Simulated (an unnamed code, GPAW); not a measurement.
# Polarising YN (001), 3 units with a field along the normal

The dipole of the cell at several fields, atoms fixed. What does the strongest field give, and what length does the slope stand for?

**Method.** GPAW 26.7.0, plane waves (500 eV), PAW setups, PBE, 8×8 mesh, a dipole layer in the vacuum; geometry relaxed without an applied field with the unnamed code. The cell's area is 11.64 Å², and e/ε0 = 180.95 V Å.

What came out, but for one run:

```
field (V/Å)  dipole (e Å)
       −0.2       −0.1026
       −0.1       −0.0513
      −0.05       −0.0256
       0.05        0.0256
        0.1        0.0513
        0.2        0.1026
        0.3             ?
```

To predict: What is the dipole at 0.3 V/Å?

A: A line through the 6 points has the slope α = 0.513 e Å per V/Å and the intercept p₀ = 0.0000 e Å (r.m.s. residual 2.8e−05). At 0.3 V/Å it gives p = 0.0000 + 0.513 × 0.3 = 0.1539 e Å; the run gives 0.1541 e Å, so the response stays linear to 0.2 % of the induced part. Dividing by ε0 and the area: α/(ε0 A) = 0.513 × 180.95 / 11.64 = 7.97 Å, against 4.83 Å between the outer nuclei.

**Limits.** This is the electronic response alone; ions that move would add to it in polar layers. No run was spin-polarised, so magnetic states weren't tested.

Wall times in the study that this comes from, which may hold more runs than are used here (PBE, YN, 6 atoms), on shared hosts:

| program | run | k-mesh | cutoff | hardware | runs | wall time |
| --- | --- | --- | --- | --- | --- | --- |
| unnamed code | cell relaxation | 8×8×1 | 420 eV | 4 threads of Intel Xeon 6975P-C (Granite Rapids) | 1 | 12 s |

[Logs are printed without paths, hosts, clocks, repeated set-up lines and the standing remarks that a program may print on its own settings, such as how far it seeks lower states.]
